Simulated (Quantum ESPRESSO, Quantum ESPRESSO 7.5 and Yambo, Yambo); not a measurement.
## WS2 (Tungstenite): Bethe-Salpeter spectra with Yambo

Wanted: excitons and ε₂ of WS2 (Tungstenite), with cost.

Method: PBEsol and many-body steps on it, plane waves, in Quantum ESPRESSO 7.5 and Yambo 5.3.0.

## Step 1: Starting point

Symmetry: R3m, No. 160, trigonal system. The conventional cell has a = 3.158 Å, b = 3.158 Å, c = 18.490 Å, α = 90.00°, β = 90.00°, γ = 120.00°. Nearest to W lie 6 S at 2.40 Å. Nearest to S lie 3 W at 2.40 Å. S has 3 W at 2.40 Å nearest. Farther neighbours and most contacts between anions are not listed.

As a file:

```cif
data_structure
_symmetry_space_group_name_H-M 'R3m:H'
_symmetry_Int_Tables_number 160
_cell_length_a 3.1580
_cell_length_b 3.1580
_cell_length_c 18.4900
_cell_angle_alpha 90.000
_cell_angle_beta 90.000
_cell_angle_gamma 120.000
_cell_volume 159.70
loop_
_atom_site_label
_atom_site_type_symbol
_atom_site_symmetry_multiplicity
_atom_site_Wyckoff_symbol
_atom_site_fract_x
_atom_site_fract_y
_atom_site_fract_z
_atom_site_occupancy
W1 W 3 a 0.66667 0.33333 0.33267 1
S1 S 3 a 0.66667 0.33333 0.08379 1
S2 S 3 a 0.33333 0.66667 0.24817 1
```

Geometry: measured (diffraction); atoms relaxed with PBEsol. The runs that relaxed it are not among those shown. Spin-orbit coupling is left out unless a step names it.

## Step 2: Empty states on the mesh, 4×4×4 mesh, 133 bands

This step: Quantum ESPRESSO 7.5; DFT, PBEsol, plane waves, norm-conserving pseudopotentials.

The sums over transitions need many empty states on a uniform mesh; this step solves for them.

Contents of pw.in:

```
&control
  calculation = 'nscf'
  prefix = 'x'
  outdir = 'o'
  pseudo_dir = 'pseudo'
/
&system
  ibrav = 0
  nat = 3
  ntyp = 2
  ecutwfc = 62.0
  nbnd = 133
  force_symmorphic = .true.
/
&electrons
  conv_thr = 1e-9
  electron_maxstep = 80
  diago_full_acc = .true.
  diago_thr_init = 5e-6
/
ATOMIC_SPECIES
  W 183.84 W.upf
  S 32.06 S.upf
CELL_PARAMETERS angstrom
  1.5790000000 0.9116360751 6.1633333333
  -1.5790000000 0.9116360751 6.1633333333
  -0.0000000000 -1.8232721501 6.1633333333
ATOMIC_POSITIONS crystal
  W 0.0006659091 0.0006659091 0.0006659091
  S 0.2495424181 0.2495424181 0.2495424181
  S 0.4184916728 0.4184916728 0.4184916728
K_POINTS automatic
  4 4 4 0 0 0
```

The run is started by

```console
> OMP_NUM_THREADS=1 mpirun -n 8 pw.x -nk 4 -in pw.in > pw.out
```

Output:

```text
Program PWSCF v.7.5 starts

     This program is part of the open-source Quantum ESPRESSO suite
     for quantum simulation of materials; please cite
         "P. Giannozzi et al., J. Phys.:Condens. Matter 21 395502 (2009);
         "P. Giannozzi et al., J. Phys.:Condens. Matter 29 465901 (2017);
         "P. Giannozzi et al., J. Chem. Phys. 152 154105 (2020);
     in publications or presentations arising from this work. More details at

     Atomic positions and unit cell read from directory:
     o/x.save/

     Message from routine setup:
[...]
63.0521  63.4855  63.6112  65.7815  66.2682  66.3124  66.8694  67.0858
     [... 5 further rows ...]
    92.9870  93.2952  93.5669  94.2261  94.4063  95.5796  95.6147  96.5124
    96.9224  97.1635  98.0069  98.8570  99.3332

          k =-0.5088-0.2938 0.1738 (  2970 PWs)   bands (ev):

     [... further k-points ...]

     highest occupied, lowest unoccupied level (ev):    11.6591   12.9876

     XML data file, pseudopotentials, collected wavefunctions

=------------------------------------------------------------------------------=
   JOB DONE.
=------------------------------------------------------------------------------=
```

Run time: 16 s. Hardware: 8 MPI ranks of Arm Neoverse V1, shared host; peak memory 0.53 GiB.

Numbers from this step:

```
gap                                                           : 1.328 eV
k of the valence top                                          : -0.5, -0.5, -0.5
k of the conduction bottom                                    : 0, 0, 0.25
least direct gap                                              : 2.286 eV
k points computed                                             : 13
lowest point of the top converged band, above the valence top : 84.5590 eV
```

On this mesh the gap is 1.328 eV.

The density comes from a self-consistent run that is not shown.

## Step 3: Conversion and set-up

This step: Yambo 5.3.0; conversion and set-up on PBEsol, plane waves, norm-conserving pseudopotentials.

The states are converted to the many-body program's format and the q mesh is built.

The run is started by

```console
> (cd o/x.save; p2y > p2y.log; mv SAVE ../..); yambo > setup.log
```

Output:

```text
 Yambo, version 5.3.0

 [02] CORE Variables Setup
 =========================

  [02.01] Unit cells
  ==================

  Cell kind             :  Unknown
  Atoms in the cell     :  W  S
  number of W  atoms    :  1
  number of S  atoms    :  2

  List of atomic masses
  Mass of W     :  183.8400
  Mass of S     :  32.06000

  List of atomic coordinates    : [cc]
  W1       :  0.12534E-20  0.12584E-12  0.23268E-01  order 1
  S1       : -0.40338E-16  0.47157E-10   8.7193      order 2
  S2       :  0.44999E-16  0.79084E-10   14.623      order 3

[...]
Q [ 1]         [rlu]:  0.000000  0.000000  0.000000
 Q [ 2]         [rlu]: -0.56222E-16 -0.56222E-16  0.25000
 Q [ 3]         [rlu]:  0.33238E-16  0.33238E-16 -0.50000
[...]
Q [ 8]         [rlu]:  0.250000  0.250000  0.250000
 Q [ 9]         [rlu]:  0.250000  0.250000  0.500000
 Q [10]         [rlu]:  0.250000  0.250000 -0.250000
 Q [11]         [rlu]:  0.250000  0.500000  0.500000
 Q [12]         [rlu]:  0.250000  0.500000  0.750000
 Q [13]         [rlu]: -0.500000 -0.500000 -0.500000

  [03.01] X indexes
  =================

   [03.01.01] Sigma indexes
   ========================

 [06] Game Over & Game summary
```

## Step 4: Screening and self-energy, 4×4×4 mesh, 133 bands, screening to 163.3 eV

G0W0 replaces the xc potential by the self-energy, built once from these orbitals. Only a window of levels is corrected, while the sums run over the empty bands that the input names.

This step: G0W0 on PBEsol, plane waves, norm-conserving pseudopotentials.

Contents of gw1.in:

```
HF_and_locXC
gw0
dyson
ppa
em1d
rim_cut
RandQpts= 1000000
RandGvec= 1 RL
EXXRLvcs= 62 Ry
VXCRLvcs= 248 Ry
Chimod= "HARTREE"
% BndsRnXp
 1 | 133 |
%
NGsBlkXp= 12 Ry
% LongDrXp
 1 | 1 | 1 |
%
% GbndRnge
 1 | 133 |
%
DysSolver= "n"
ExtendOut
PPAPntXp= 27.21138 eV
% QPkrange
 13 | 13 | 12 | 15 |
 2 | 2 | 12 | 15 |
 1 | 1 | 12 | 15 |
%
```

The run is started by

```console
> OMP_NUM_THREADS=1 mpirun -n 8 yambo -F gw1.in -J gw1 -C gw1 > gw1.log
```

Output:

```text
 Yambo, version 5.3.0

 [02] CORE Variables Setup
 =========================

  [... cell, symmetries and grids as in the set-up ...]

  [02.05] Energies & Occupations
  ==============================

  [X] === General ===
  [X] Electronic Temperature                        :  0.000000  0.000000 [eV K]
  [X] Bosonic    Temperature                        :  0.000000  0.000000 [eV K]
  [X] Finite Temperature mode                       : no
  [X] El. density                                   :  0.48843E+24 [cm-3]
[...]
QP @ state[ 1 ] b range                          :  12  15
   QP @ state[ 2 ] K range                          :  13  13
   QP @ state[ 2 ] b range                          :  12  15
   GF energies kind                                 : Perdew, Burke & Ernzerhof SOL(X)+Perdew, Burke & Ernzerhof SOL(C)
   GF WF`s kind                                     : Perdew, Burke & Ernzerhof SOL(X)+Perdew, Burke & Ernzerhof SOL(C)
   Xs energies kind                                 : Perdew, Burke & Ernzerhof SOL(X)+Perdew, Burke & Ernzerhof SOL(C)
   Xs WF`s kind                                     : Perdew, Burke & Ernzerhof SOL(X)+Perdew, Burke & Ernzerhof SOL(C)

 [11] Game Over & Game summary
```

Numbers from this step:

- G0W0 gap on the points computed: 1.841 eV
- starting gap on the mesh: 1.328 eV
- k of the valence top: -0.5, -0.5, -0.5
- k of the conduction bottom: 0, 0, 0.25
- least direct G0W0 gap on the computed points: 2.820 eV

The gap on the mesh goes from 1.33 eV to 1.84 eV, a correction of +0.51 eV.

The gap opens by 0.513 eV; the next steps shift the empty bands rigidly by 0.534 eV, the correction at the start's least direct gap.

## Step 5: Empty states on the mesh, 4×4×4 mesh, 25 bands

This step: Quantum ESPRESSO 7.5; DFT, PBEsol, plane waves, norm-conserving pseudopotentials.

Changes to pw.in since step 2:

```diff
@@ -11,3 +11,3 @@
   ecutwfc = 62.0
-  nbnd = 133
+  nbnd = 25
   force_symmorphic = .true.
```

The run is started by

```console
> OMP_NUM_THREADS=1 mpirun -n 8 pw.x -nk 4 -in pw.in > pw.out
```

Output:

```text
[banner, memory and clock lines left out]
Program PWSCF v.7.5 starts

     Atomic positions and unit cell read from directory:
     o/x.save/

     Message from routine setup:
     using ibrav=0 with symmetry is DISCOURAGED, use correct ibrav instead

     bravais-lattice index     =            0
     lattice parameter (alat)  =      12.1460  a.u.
     unit-cell volume          =     359.2255 (a.u.)^3
     number of atoms/cell      =            3
     number of atomic types    =            2
     number of electrons       =        26.00
[...]
14.1721  16.2612  19.3223  19.9912  21.4966  21.4966  23.4367  23.4367
    24.3488

          k = 0.0000-0.5875 0.0869 (  2968 PWs)   bands (ev):

[...]
23.8193

          k = 0.0000 1.1751-0.1738 (  2948 PWs)   bands (ev):

[...]
6.3121   7.4657   9.0872   9.8251   9.9118  13.9356  14.2194  15.2212
    15.5258  15.9901  18.0861  18.8027  21.1931  22.3844  22.8046  25.3726
    25.4946

          k =-0.5088-0.2938 0.1738 (  2970 PWs)   bands (ev):

     [... further k-points ...]

     highest occupied, lowest unoccupied level (ev):    11.6591   12.9876

     XML data file, pseudopotentials, collected wavefunctions
```

The job ended after 3.3 s (8 MPI ranks; peak memory 0.42 GiB; 26 s of CPU time).

Numbers from this step:

```
gap                                                           : 1.328 eV
k of the valence top                                          : -0.5, -0.5, -0.5
k of the conduction bottom                                    : 0, 0, 0.25
least direct gap                                              : 2.286 eV
k points computed                                             : 13
lowest point of the top converged band, above the valence top : 12.07 eV
```

On this mesh the gap is 1.328 eV.

## Step 6: Conversion and set-up

This step: Yambo 5.3.0; conversion and set-up on PBEsol, plane waves, norm-conserving pseudopotentials.

The run is started by

```console
> (cd o/x.save; p2y > p2y.log; mv SAVE ../..); yambo > setup.log
```

Output:

```text
 Yambo, version 5.3.0

 [02] CORE Variables Setup
 =========================

  [02.01] Unit cells
  ==================

  Cell kind             :  Unknown
  Atoms in the cell     :  W  S
  number of W  atoms    :  1
  number of S  atoms    :  2

  List of atomic masses
  Mass of W     :  183.8400
  Mass of S     :  32.06000

  List of atomic coordinates    : [cc]
  W1       :  0.12534E-20  0.12584E-12  0.23268E-01  order 1
  S1       : -0.40338E-16  0.47157E-10   8.7193      order 2
  S2       :  0.44999E-16  0.79084E-10   14.623      order 3

[...]
Q [ 1]         [rlu]:  0.000000  0.000000  0.000000
 Q [ 2]         [rlu]: -0.56222E-16 -0.56222E-16  0.25000
 Q [ 3]         [rlu]:  0.33238E-16  0.33238E-16 -0.50000
[...]
Q [ 8]         [rlu]:  0.250000  0.250000  0.250000
 Q [ 9]         [rlu]:  0.250000  0.250000  0.500000
 Q [10]         [rlu]:  0.250000  0.250000 -0.250000
 Q [11]         [rlu]:  0.250000  0.500000  0.500000
 Q [12]         [rlu]:  0.250000  0.500000  0.750000
 Q [13]         [rlu]: -0.500000 -0.500000 -0.500000

  [03.01] X indexes
  =================

   [03.01.01] Sigma indexes
   ========================

 [06] Game Over & Game summary
```

(Continued in part 2 of 4.)

[Paths, hosts, dates, memory and timing lines, banners, echoed tables and standing remarks are left out of the program output.]

[Logs are printed without paths, hosts, clocks, repeated set-up lines and the standing remarks that a program may print on its own settings, such as how far it seeks lower states.]

[Runs of the session that timed out or met a known fault of the program may be left out.]

[Hosts, paths, dates, database ids (printed as entryN), source tags and the programs' standing remarks are cut or masked in the printed files.]
